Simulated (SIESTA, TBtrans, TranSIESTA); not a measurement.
**Green-function transport: Pb chain with one bond drawn out by 0.3 Å, first of a series**

How does the conductance change along a series of junctions, the first being Pb chain with one bond drawn out by 0.3 Å? The current runs along the third cell vector; the first and last atoms are layers of the leads.

Program: SIESTA 5.4.2, TranSIESTA 5.4.2 and TBtrans 5.4.2. Level of theory: PBE, numerical atomic orbitals (DZP), PseudoDojo norm-conserving files converted to PSML; Green functions with half-infinite leads, in the first sound run; inputs show where later runs differ. Results are calculated unless marked as measured.

Most raw output is cut from this account.

## Step 1: The structure

The cell holds 10 atoms: 10 Pb. Its edges and angles: a = 9.000 Å, b = 9.000 Å, c = 29.300 Å, α = 90.0°, β = 90.0°, γ = 90.0°. Regions: left electrode layer, 3 atoms (3 Pb); scattering region, 4 atoms (4 Pb); right electrode layer, 3 atoms (3 Pb). Vacuum lies along a and b. The structure's axis is c.

As a file:

```xyz
10
Lattice="9.0000 0.0000 0.0000 0.0000 9.0000 0.0000 0.0000 0.0000 29.3000" Properties=species:S:1:pos:R:3
Pb    4.5000    4.5000    1.4500
Pb    4.5000    4.5000    4.3500
Pb    4.5000    4.5000    7.2500
Pb    4.5000    4.5000   10.1500
Pb    4.5000    4.5000   13.0500
Pb    4.5000    4.5000   16.2500
Pb    4.5000    4.5000   19.1500
Pb    4.5000    4.5000   22.0500
Pb    4.5000    4.5000   24.9500
Pb    4.5000    4.5000   27.8500
```

## Step 2: The electrode

First the electrode alone: a periodic run of one principal layer, saved for the self-energies. Its Fermi level is the reference for all that follows.

File ELEC.fdf:

```
SystemLabel ELEC
NumberOfAtoms 3
NumberOfSpecies 1
%block ChemicalSpeciesLabel
  1 82 Pb
%endblock ChemicalSpeciesLabel
LatticeConstant 1.0 Ang
%block LatticeVectors
  9.000000 0.000000 0.000000
  0.000000 9.000000 0.000000
  0.000000 0.000000 8.700000
%endblock LatticeVectors
AtomicCoordinatesFormat Ang
%block AtomicCoordinatesAndAtomicSpecies
  4.500000 4.500000 1.450000 1
  4.500000 4.500000 4.350000 1
  4.500000 4.500000 7.250000 1
%endblock AtomicCoordinatesAndAtomicSpecies
XC.Functional GGA
XC.Authors PBE
PAO.BasisSize DZP
PAO.EnergyShift 0.01 Ry
PAO.SplitNorm 0.15
Mesh.Cutoff 250 Ry
ElectronicTemperature 300 K
Spin non-polarized
MaxSCFIterations 200
SCF.MustConverge true
SCF.DM.Tolerance 0.0001
SCF.H.Tolerance 0.001 eV
SCF.Mixer.Method Pulay
SCF.Mixer.Weight 0.1
SCF.Mixer.History 10
WriteMullikenPop 1
%block kgrid.MonkhorstPack
  1 0 0 0.0
  0 1 0 0.0
  0 0 36 0.0
%endblock kgrid.MonkhorstPack
Diag.ParallelOverK true
TS.HS.Save true
TS.DE.Save true
```

Launch:

```
> OMP_NUM_THREADS=1 mpirun -n 4 siesta ELEC.fdf > s0.lead.out
```

The job ended after 3.5 s (4 MPI ranks of Arm Neoverse V2, shared host; peak memory 0.72 GiB).

Numbers from this step:

| Item | Value |
| --- | --- |
| free energy | -5738.2288 eV |
| Fermi energy | -3.769 eV |
| orbitals | 54 |
| largest coupling past the next principal layer | 0 eV |

SIESTA lists orbital radii in bohr. The longest on the lead's atoms, 7.64 bohr, is 4.04 Å, so two such orbitals overlap up to 8.09 Å; the nearest atoms of layers two apart are 11.60 Å apart. The projectors of the pseudopotentials let the Hamiltonian reach a little farther than the overlap.

A principal layer may touch only the next one. The stored Hamiltonian has no element past the next layer.

## Step 3: Self-consistent junction, 0 V, case stretch 0.3 Å

This step: PBE, numerical atomic orbitals (DZP), PseudoDojo norm-conserving files converted to PSML; open system by non-equilibrium Green functions (TranSIESTA 5.4.2).

Now the junction itself. A periodic cycle gives a start, then the density is found from Green functions with open boundaries, summed on a complex contour that starts below the deepest valence shell.

File DEV.fdf:

```
SystemLabel DEV
NumberOfAtoms 10
NumberOfSpecies 1
%block ChemicalSpeciesLabel
  1 82 Pb
%endblock ChemicalSpeciesLabel
LatticeConstant 1.0 Ang
%block LatticeVectors
  9.000000 0.000000 0.000000
  0.000000 9.000000 0.000000
  0.000000 0.000000 29.300000
%endblock LatticeVectors
AtomicCoordinatesFormat Ang
%block AtomicCoordinatesAndAtomicSpecies
  4.500000 4.500000 1.450000 1
  4.500000 4.500000 4.350000 1
  4.500000 4.500000 7.250000 1
  4.500000 4.500000 10.150000 1
  4.500000 4.500000 13.050000 1
  4.500000 4.500000 16.250000 1
  4.500000 4.500000 19.150000 1
  4.500000 4.500000 22.050000 1
  4.500000 4.500000 24.950000 1
  4.500000 4.500000 27.850000 1
%endblock AtomicCoordinatesAndAtomicSpecies
XC.Functional GGA
XC.Authors PBE
PAO.BasisSize DZP
PAO.EnergyShift 0.01 Ry
PAO.SplitNorm 0.15
Mesh.Cutoff 250 Ry
ElectronicTemperature 300 K
Spin non-polarized
MaxSCFIterations 200
SCF.MustConverge true
SCF.DM.Tolerance 0.002
SCF.H.Tolerance 0.03 eV
TS.SCF.DM.Tolerance 0.0001
TS.SCF.H.Tolerance 2.205e-04 Ry
SCF.Mixer.Method Pulay
SCF.Mixer.Weight 0.1
SCF.Mixer.History 10
WriteMullikenPop 1
%block kgrid.MonkhorstPack
  1 0 0 0.0
  0 1 0 0.0
  0 0 6 0.0
%endblock kgrid.MonkhorstPack
%block TS.Elecs
  Left
  Right
%endblock TS.Elecs
%block TS.Elec.Left
  HS ELEC.TSHS
  DM-init bulk
  chemical-potential Left
  semi-inf-direction -A3
  electrode-position 1
  bulk true
  Eta 0.0001 eV
  Out-of-core true
  tbt.Out-of-core false
%endblock TS.Elec.Left
%block TS.Elec.Right
  HS ELEC.TSHS
  DM-init bulk
  chemical-potential Right
  semi-inf-direction +A3
  electrode-position end -1
  bulk true
  Eta 0.0001 eV
  Out-of-core true
  tbt.Out-of-core false
%endblock TS.Elec.Right
%block TS.ChemPots
  Left
  Right
%endblock TS.ChemPots
%block TS.ChemPot.Left
  mu V/2
  contour.eq
    begin
      C-Left
      T-Left
    end
%endblock TS.ChemPot.Left
%block TS.Contour.C-Left
  part circle
  from -40.0 eV + V/2 to -10 kT + V/2
  points 25
  method g-legendre
%endblock TS.Contour.C-Left
%block TS.Contour.T-Left
  part tail
  from prev to inf
  points 10
  method g-fermi
%endblock TS.Contour.T-Left
%block TS.ChemPot.Right
  mu -V/2
  contour.eq
    begin
      C-Right
      T-Right
    end
%endblock TS.ChemPot.Right
%block TS.Contour.C-Right
  part circle
  from -40.0 eV - V/2 to -10 kT - V/2
  points 25
  method g-legendre
%endblock TS.Contour.C-Right
%block TS.Contour.T-Right
  part tail
  from prev to inf
  points 10
  method g-fermi
%endblock TS.Contour.T-Right
TS.Elecs.Neglect.Principal true
TS.Contours.Eq.Pole 2.5 eV
%block TS.Contours.nEq
  neq
%endblock TS.Contours.nEq
%block TS.Contour.nEq.neq
  part line
  from -|V|/2 - 5 kT to |V|/2 + 5 kT
  delta 0.02 eV
  method mid-rule
%endblock TS.Contour.nEq.neq
SaveElectrostaticPotential true
DM.UseSaveDM true
SolutionMethod transiesta
TS.Voltage 0 eV
TS.SCF.dQ.Converge false
TS.Contours.nEq.Eta 0.005 eV
```

Launch:

```
> OMP_NUM_THREADS=1 mpirun -n 4 siesta DEV.fdf > s0.scf0.out
```

Wall time 15 s (4 MPI ranks); peak memory 1 GiB.

This step gave:

```
orbitals                         : 180
excess charge of the open region : -7.35e-4 e
```

The open region is not held to a fixed charge; it ends 7.3e-4 electron under neutrality, which is small.

## Step 4: T(E) at 0 V, case stretch 0.3 Å

This step: PBE, numerical atomic orbitals (DZP), PseudoDojo norm-conserving files converted to PSML; open system by non-equilibrium Green functions (TBtrans 5.4.2).

T(E) comes from the Green function of the saved Hamiltonian with both leads attached, energy by energy.

File TBT.fdf:

```
TS.Voltage 0 eV
%block TBT.k
  1 0 0 0.0
  0 1 0 0.0
  0 0 1 0.0
%endblock TBT.k
%block TBT.Contour.line
  from -2.0125 eV to 2.0125 eV
  delta 0.025 eV
  method mid-rule
%endblock TBT.Contour.line
TBT.T.Bulk true
TBT.DOS.Gf true
TBT.T.Eig 3
TBT.Elecs.Eta 0.0001 eV
TBT.DOS.A true
TBT.Current.Orb true
%include DEV.fdf
```

Launch:

```
> OMP_NUM_THREADS=1 mpirun -n 4 tbtrans TBT.fdf > s0.tbt0.out
```

Run time: 1.4 s. Hardware: 4 MPI ranks; peak memory 0.18 GiB.

Numbers from this step:

```yaml
transmission_at_the_fermi_level: 2.861
open_channels_of_the_lead: 2.999
conductance: 2.861 G₀
thermopower: 0.1324 μV/K
```

One spin. Table of transmission by energy, zero at the Fermi level:

| energy (eV) | transmission |
| --- | --- |
| -2.000 | 0.937 |
| -1.900 | 0.946 |
| -1.800 | 0.952 |
| -1.700 | 0.956 |
| -1.600 | 0.960 |
| -1.500 | 0.963 |
| -1.400 | 0.965 |
| -1.300 | 0.967 |
| -1.200 | 0.969 |
| -1.100 | 0.970 |
| -1.000 | 0.971 |
| -0.900 | 0.973 |
| -0.800 | 0.973 |
| -0.700 | 0.974 |
| -0.600 | 2.14 |
| -0.500 | 2.59 |
| -0.400 | 2.76 |
| -0.300 | 2.83 |
| -0.200 | 2.85 |
| -0.100 | 2.86 |
| -0.075 | 2.86 |
| 0.000 | 2.86 |
| 0.100 | 2.85 |
| 0.200 | 2.84 |
| 0.300 | 2.82 |
| 0.400 | 2.81 |
| 0.500 | 2.79 |
| 0.600 | 2.77 |
| 0.700 | 2.76 |
| 0.800 | 2.74 |
| 0.900 | 2.73 |
| 1.000 | 2.72 |
| 1.100 | 2.71 |
| 1.200 | 2.70 |
| 1.300 | 2.69 |
| 1.400 | 2.69 |
| 1.500 | 2.68 |
| 1.600 | 2.68 |
| 1.700 | 2.67 |
| 1.800 | 2.67 |
| 1.900 | 2.66 |
| 2.000 | 2.66 |

Mulliken DOS an atom, one spin over height of the atomic layer and energy from the Fermi level.

Ten even steps from '_' (0.08 states/eV) to '@' (1.26 states/eV), each cell a mean:
```
==----==
--------
--------
::----::
::----::
::----::
::====::
::====::
::====::
::++++::
--++++--
==****==
**####**
@@@@@@@@
%%####%%
________
________
________
________
________
________
________
```
Columns: height of the atomic layer (Å) from 10.2 to 19.1 (not evenly spaced); rows upwards: energy from the Fermi level (eV) from -2 to 2.

One spin. Table of open channels of the lead by energy, zero at the Fermi level:

| energy (eV) | open channels of the lead |
| --- | --- |
| -2.000 | 1.000 |
| -1.800 | 1.000 |
| -1.600 | 1.000 |
| -1.400 | 1.000 |
| -1.200 | 1.000 |
| -1.000 | 1.000 |
| -0.800 | 1.000 |
| -0.600 | 3.00 |
| -0.400 | 3.00 |
| -0.200 | 3.00 |
| 0.000 | 3.00 |
| 0.200 | 3.00 |
| 0.400 | 3.00 |
| 0.600 | 3.00 |
| 0.800 | 3.00 |
| 1.000 | 3.00 |
| 1.200 | 3.00 |
| 1.400 | 3.00 |
| 1.600 | 3.00 |
| 1.800 | 3.00 |
| 2.000 | 3.00 |

One spin; device region. The density of states, device by energy, zero at the Fermi level; read off at these points:

| energy (eV) | density of states, device (states/eV) |
| --- | --- |
| -2.00 | 0.496 |
| -1.80 | 0.443 |
| -1.60 | 0.410 |
| -1.40 | 0.387 |
| -1.20 | 0.370 |
| -1.00 | 0.356 |
| -0.80 | 0.346 |
| -0.62 | 6.31 |
| -0.60 | 6.28 |
| -0.40 | 4.31 |
| -0.20 | 3.23 |
| 0.00 | 2.67 |
| 0.20 | 2.31 |
| 0.40 | 2.06 |
| 0.60 | 1.90 |
| 0.80 | 1.80 |
| 1.00 | 1.76 |
| 1.20 | 1.77 |
| 1.40 | 1.81 |
| 1.60 | 1.88 |
| 1.80 | 1.97 |
| 2.00 | 2.09 |

Table of eigenchannel transmission by energy, zero at the Fermi level:

| energy (eV) | channel 1 | channel 2 | channel 3 |
| --- | --- | --- | --- |
| -2.000 | 0.937 | 2.0e-10 | 1.1e-11 |
| -1.800 | 0.952 | 2.0e-10 | 1.1e-11 |
| -1.600 | 0.960 | 1.9e-10 | 1.0e-11 |
| -1.400 | 0.965 | 1.9e-10 | 9.4e-12 |
| -1.200 | 0.969 | 1.9e-10 | 7.8e-12 |
| -1.000 | 0.971 | 1.9e-10 | 1.4e-11 |
| -0.800 | 0.973 | 1.3e-9 | 1.3e-9 |
| -0.600 | 0.975 | 0.583 | 0.583 |
| -0.400 | 0.976 | 0.891 | 0.891 |
| -0.200 | 0.977 | 0.939 | 0.939 |
| 0.000 | 0.978 | 0.942 | 0.942 |
| 0.200 | 0.978 | 0.931 | 0.931 |
| 0.400 | 0.979 | 0.915 | 0.915 |
| 0.600 | 0.979 | 0.897 | 0.897 |
| 0.800 | 0.979 | 0.882 | 0.882 |
| 1.000 | 0.979 | 0.869 | 0.869 |
| 1.200 | 0.978 | 0.860 | 0.860 |
| 1.400 | 0.978 | 0.854 | 0.854 |
| 1.600 | 0.978 | 0.850 | 0.850 |
| 1.800 | 0.977 | 0.846 | 0.846 |
| 2.000 | 0.977 | 0.841 | 0.841 |

The conductance is 2.86 G0. The largest eigenchannels at the Fermi level pass 0.98, 0.94 and 0.94. By hand: With G0 = 2e²/h = 77.48 µS, G = 2.86 × 77.48 µS = 222 µS, a resistance of 4.51 kΩ. The shot noise follows from the channels: F = ΣT(1 − T)/ΣT = 0.131 / 2.86 = 0.046.

## Step 5: The open system under bias, case stretch 0.3 Å

This step: PBE, numerical atomic orbitals (DZP), PseudoDojo norm-conserving files converted to PSML; open system by non-equilibrium Green functions (TranSIESTA 5.4.2).

The lower lead's level is set to +0.25 eV and the upper one's to -0.25 eV. The run starts from the density of the voltage before, since a large jump in bias often fails to converge.

Edit DEV.fdf of step 3 so:

```diff
@@ -33,3 +33,3 @@
 Spin non-polarized
-MaxSCFIterations 200
+MaxSCFIterations 120
 SCF.MustConverge true
@@ -38,6 +38,6 @@
 TS.SCF.DM.Tolerance 0.0001
-TS.SCF.H.Tolerance 2.205e-04 Ry
+TS.SCF.H.Tolerance 3.675e-04 Ry
 SCF.Mixer.Method Pulay
 SCF.Mixer.Weight 0.1
-SCF.Mixer.History 10
+SCF.Mixer.History 4
 WriteMullikenPop 1
@@ -132,3 +132,3 @@
 SolutionMethod transiesta
-TS.Voltage 0 eV
+TS.Voltage 0.5 eV
 TS.SCF.dQ.Converge false
```

Launch:

```
> OMP_NUM_THREADS=1 mpirun -n 4 siesta DEV.fdf > s0.scf0.5.out
```

The job ended after 12 s (4 MPI ranks; peak memory 1 GiB).

This step gave:

* excess charge of the open region: -0.0101 e

Electrostatic, mean over the points within 1.5 Å of the atoms' projections. Table of potential energy less that at 0 V, bias 0.5 V by z:

| z (Å) | potential energy less that at 0 V, bias 0.5 V (eV) |
| --- | --- |
| 0 | 0.250 |
| 1 | 0.237 |
| 2 | 0.223 |
| 3 | 0.209 |
| 4 | 0.196 |
| 5 | 0.187 |
| 6 | 0.187 |
| 7 | 0.216 |
| 8 | 0.218 |
| 9 | 0.0817 |
| 10 | -0.00828 |
| 11 | 0.00681 |
| 12 | 0.0678 |
| 13 | 0.0701 |
| 14 | 0.0237 |
| 15 | -0.0537 |
| 16 | -0.100 |
| 17 | -0.102 |
| 18 | -0.0789 |
| 19 | -0.0604 |
| 20 | -0.122 |
| 21 | -0.232 |
| 22 | -0.248 |
| 23 | -0.214 |
| 24 | -0.205 |
| 25 | -0.207 |
| 26 | -0.214 |
| 27 | -0.224 |
| 28 | -0.235 |
| 29 | -0.248 |

The open region is not held to a fixed charge; it ends 0.010 electron under neutrality, which is small. Over a third of the bias falls in the electrode layers or within 2 Å of them; a longer scattering region was not tried.

## Step 6: Transmission and current under bias, case stretch 0.3 Å

This step: PBE, numerical atomic orbitals (DZP), PseudoDojo norm-conserving files converted to PSML; open system by non-equilibrium Green functions (TBtrans 5.4.2).

The transmission is formed anew from the Hamiltonian under bias, and the current is its integral weighted by the difference of the leads' Fermi functions.

Edit TBT.fdf of step 4 so:

```diff
@@ -1,2 +1,2 @@
-TS.Voltage 0 eV
+TS.Voltage 0.5 eV
 %block TBT.k
```

Launch:

```
> OMP_NUM_THREADS=1 mpirun -n 4 tbtrans TBT.fdf > s0.tbt0.5.out
```

Elapsed: 1.4 s, on 4 MPI ranks; peak memory 0.19 GiB.

Numbers from this step:

* transmission at the Fermi level: 2.796
* current: 1.08e-4 A, both spins

One spin; bias 0.5 V. Table of transmission by energy, zero at the mean Fermi level:

| energy (eV) | transmission |
| --- | --- |
| -2.000 | 0.952 |
| -1.900 | 0.963 |
| -1.800 | 0.968 |
| -1.700 | 0.970 |
| -1.600 | 0.971 |
| -1.500 | 0.972 |
| -1.400 | 0.972 |
| -1.300 | 0.972 |
| -1.200 | 0.973 |
| -1.100 | 0.973 |
| -1.000 | 0.973 |
| -0.900 | 0.974 |
| -0.800 | 0.974 |
| -0.700 | 0.974 |
| -0.600 | 0.975 |
| -0.500 | 0.978 |
| -0.400 | 2.75 |
| -0.300 | 2.78 |
| -0.200 | 2.80 |
| -0.100 | 2.80 |
| 0.000 | 2.80 |
| 0.100 | 2.78 |
| 0.200 | 2.76 |
| 0.300 | 2.75 |
| 0.400 | 2.74 |
| 0.500 | 2.73 |
| 0.600 | 2.73 |
| 0.700 | 2.73 |
| 0.800 | 2.73 |
| 0.900 | 2.73 |
| 1.000 | 2.73 |
| 1.100 | 2.73 |
| 1.200 | 2.72 |
| 1.300 | 2.72 |
| 1.400 | 2.71 |
| 1.500 | 2.70 |
| 1.600 | 2.70 |
| 1.700 | 2.69 |
| 1.800 | 2.68 |
| 1.900 | 2.68 |
| 2.000 | 2.67 |

The current is 108 μA for both spins, so I/V is 2.79 G0. TBtrans prints one spin, half of that. By hand: Landauer's sum over the window from -0.25 to 0.25 eV: T at five even points is 2.79, 2.80, 2.80, 2.78, 2.75, Simpson's rule gives a mean of 2.79, and I ≈ 77.48 µS × 2.79 × 0.5 V = 108 μA, with sharp Fermi edges.

## Step 7: The junction at zero bias, case stretch 0.7 Å

This step: PBE, numerical atomic orbitals (DZP), PseudoDojo norm-conserving files converted to PSML; open system by non-equilibrium Green functions (TranSIESTA 5.4.2).

Changed here: stretch 0.7 Å.

Edit DEV.fdf of step 5 so:

```diff
@@ -10,3 +10,3 @@
   0.000000 9.000000 0.000000
-  0.000000 0.000000 29.300000
+  0.000000 0.000000 29.700000
 %endblock LatticeVectors
@@ -19,7 +19,7 @@
   4.500000 4.500000 13.050000 1
-  4.500000 4.500000 16.250000 1
-  4.500000 4.500000 19.150000 1
-  4.500000 4.500000 22.050000 1
-  4.500000 4.500000 24.950000 1
-  4.500000 4.500000 27.850000 1
+  4.500000 4.500000 16.650000 1
+  4.500000 4.500000 19.550000 1
+  4.500000 4.500000 22.450000 1
+  4.500000 4.500000 25.350000 1
+  4.500000 4.500000 28.250000 1
 %endblock AtomicCoordinatesAndAtomicSpecies
@@ -33,3 +33,3 @@
 Spin non-polarized
-MaxSCFIterations 120
+MaxSCFIterations 200
 SCF.MustConverge true
@@ -38,6 +38,6 @@
 TS.SCF.DM.Tolerance 0.0001
-TS.SCF.H.Tolerance 3.675e-04 Ry
+TS.SCF.H.Tolerance 2.205e-04 Ry
 SCF.Mixer.Method Pulay
 SCF.Mixer.Weight 0.1
-SCF.Mixer.History 4
+SCF.Mixer.History 10
 WriteMullikenPop 1
@@ -132,3 +132,3 @@
 SolutionMethod transiesta
-TS.Voltage 0.5 eV
+TS.Voltage 0 eV
 TS.SCF.dQ.Converge false
```

Launch:

```
> OMP_NUM_THREADS=1 mpirun -n 4 siesta DEV.fdf > s1.scf0.out
```

It took 16 s on 4 MPI ranks; peak memory 0.99 GiB.

This step gave:

```yaml
excess_charge_of_the_open_region: -0.00475 e
```

The open region is not held to a fixed charge; it ends 0.0047 electron under neutrality, which is small.

## Step 8: T(E) at 0 V, case stretch 0.7 Å

This step: PBE, numerical atomic orbitals (DZP), PseudoDojo norm-conserving files converted to PSML; open system by non-equilibrium Green functions (TBtrans 5.4.2).

Edit TBT.fdf of step 6 so:

```diff
@@ -1,2 +1,2 @@
-TS.Voltage 0.5 eV
+TS.Voltage 0 eV
 %block TBT.k
```

Launch:

```
> OMP_NUM_THREADS=1 mpirun -n 4 tbtrans TBT.fdf > s1.tbt0.out
```

Elapsed: 1.4 s, on 4 MPI ranks; peak memory 0.19 GiB.

The conductance is 2.26 G0, 21 % under that of the case stretch 0.3 Å. The largest eigenchannels at the Fermi level pass 0.86, 0.70 and 0.70.

## Step 9: Self-consistent junction under bias, case stretch 0.7 Å, bias 0.5 V

This step: PBE, numerical atomic orbitals (DZP), PseudoDojo norm-conserving files converted to PSML; open system by non-equilibrium Green functions (TranSIESTA 5.4.2).

At this level the bias starts from its own zero-bias density: 0.5 V.

Edit DEV.fdf of step 7 so:

```diff
@@ -33,3 +33,3 @@
 Spin non-polarized
-MaxSCFIterations 200
+MaxSCFIterations 120
 SCF.MustConverge true
@@ -38,6 +38,6 @@
 TS.SCF.DM.Tolerance 0.0001
-TS.SCF.H.Tolerance 2.205e-04 Ry
+TS.SCF.H.Tolerance 3.675e-04 Ry
 SCF.Mixer.Method Pulay
 SCF.Mixer.Weight 0.1
-SCF.Mixer.History 10
+SCF.Mixer.History 4
 WriteMullikenPop 1
@@ -132,3 +132,3 @@
 SolutionMethod transiesta
-TS.Voltage 0 eV
+TS.Voltage 0.5 eV
 TS.SCF.dQ.Converge false
```

Launch:

```
> OMP_NUM_THREADS=1 mpirun -n 4 siesta DEV.fdf > s1.scf0.5.out
```

It took 11 s on 4 MPI ranks; peak memory 1 GiB.

The open region is not held to a fixed charge; it ends 0.012 electron under neutrality, which is small. Over a third of the bias falls in the electrode layers or within 2 Å of them; a longer scattering region was not tried.

## Step 10: Transmission and current under bias, case stretch 0.7 Å, bias 0.5 V

This step: PBE, numerical atomic orbitals (DZP), PseudoDojo norm-conserving files converted to PSML; open system by non-equilibrium Green functions (TBtrans 5.4.2).

Edit TBT.fdf of step 8 so:

```diff
@@ -1,2 +1,2 @@
-TS.Voltage 0 eV
+TS.Voltage 0.5 eV
 %block TBT.k
```

Launch:

```
> OMP_NUM_THREADS=1 mpirun -n 4 tbtrans TBT.fdf > s1.tbt0.5.out
```

Elapsed: 1.4 s, on 4 MPI ranks; peak memory 0.19 GiB.

The current is 83.9 μA for both spins, so I/V is 2.16 G0. TBtrans prints one spin, half of that. By hand: Landauer's sum over the window from -0.25 to 0.25 eV: T at five even points is 2.27, 2.23, 2.17, 2.11, 2.05, Simpson's rule gives a mean of 2.17, and I ≈ 77.48 µS × 2.17 × 0.5 V = 83.9 μA, with sharp Fermi edges.

## Step 11: Transmission at zero bias, case stretch 1.2 Å

Changed here: stretch 1.2 Å. The self-consistent run for this step, of the same form as before, is left out; it ended after 28 cycles with 0.0097 electron out of balance.

Edit TBT.fdf of step 10 so:

```diff
@@ -1,2 +1,2 @@
-TS.Voltage 0.5 eV
+TS.Voltage 0 eV
 %block TBT.k
```

Launch:

```
> OMP_NUM_THREADS=1 mpirun -n 4 tbtrans TBT.fdf > s2.tbt0.out
```

It took 1.4 s on 4 MPI ranks; peak memory 0.19 GiB.

The conductance is 1.24 G0, 0.43 times that of the case stretch 0.3 Å. The largest eigenchannels at the Fermi level pass 0.58, 0.33 and 0.33.

## Step 12: The open system under bias, case stretch 1.2 Å, bias 0.5 V

This step: PBE, numerical atomic orbitals (DZP), PseudoDojo norm-conserving files converted to PSML; open system by non-equilibrium Green functions (TranSIESTA 5.4.2).

Edit DEV.fdf of step 9 so:

```diff
@@ -10,3 +10,3 @@
   0.000000 9.000000 0.000000
-  0.000000 0.000000 29.700000
+  0.000000 0.000000 30.200000
 %endblock LatticeVectors
@@ -19,7 +19,7 @@
   4.500000 4.500000 13.050000 1
-  4.500000 4.500000 16.650000 1
-  4.500000 4.500000 19.550000 1
-  4.500000 4.500000 22.450000 1
-  4.500000 4.500000 25.350000 1
-  4.500000 4.500000 28.250000 1
+  4.500000 4.500000 17.150000 1
+  4.500000 4.500000 20.050000 1
+  4.500000 4.500000 22.950000 1
+  4.500000 4.500000 25.850000 1
+  4.500000 4.500000 28.750000 1
 %endblock AtomicCoordinatesAndAtomicSpecies
@@ -46,3 +46,3 @@
   0 1 0 0.0
-  0 0 6 0.0
+  0 0 5 0.0
 %endblock kgrid.MonkhorstPack
```

Launch:

```
> OMP_NUM_THREADS=1 mpirun -n 4 siesta DEV.fdf > s2.scf0.5.out
```

Run time: 11 s. Hardware: 4 MPI ranks; peak memory 0.99 GiB.

The open region is not held to a fixed charge; it ends 0.013 electron under neutrality, which is small.

(Continued in part 2 of 2.)

[Logs are printed without paths, hosts, clocks, repeated set-up lines and the standing remarks that a program may print on its own settings, such as how far it seeks lower states.]

[Hosts, paths, dates, database ids (printed as entryN), source tags and the programs' standing remarks are cut or masked in the printed files.]
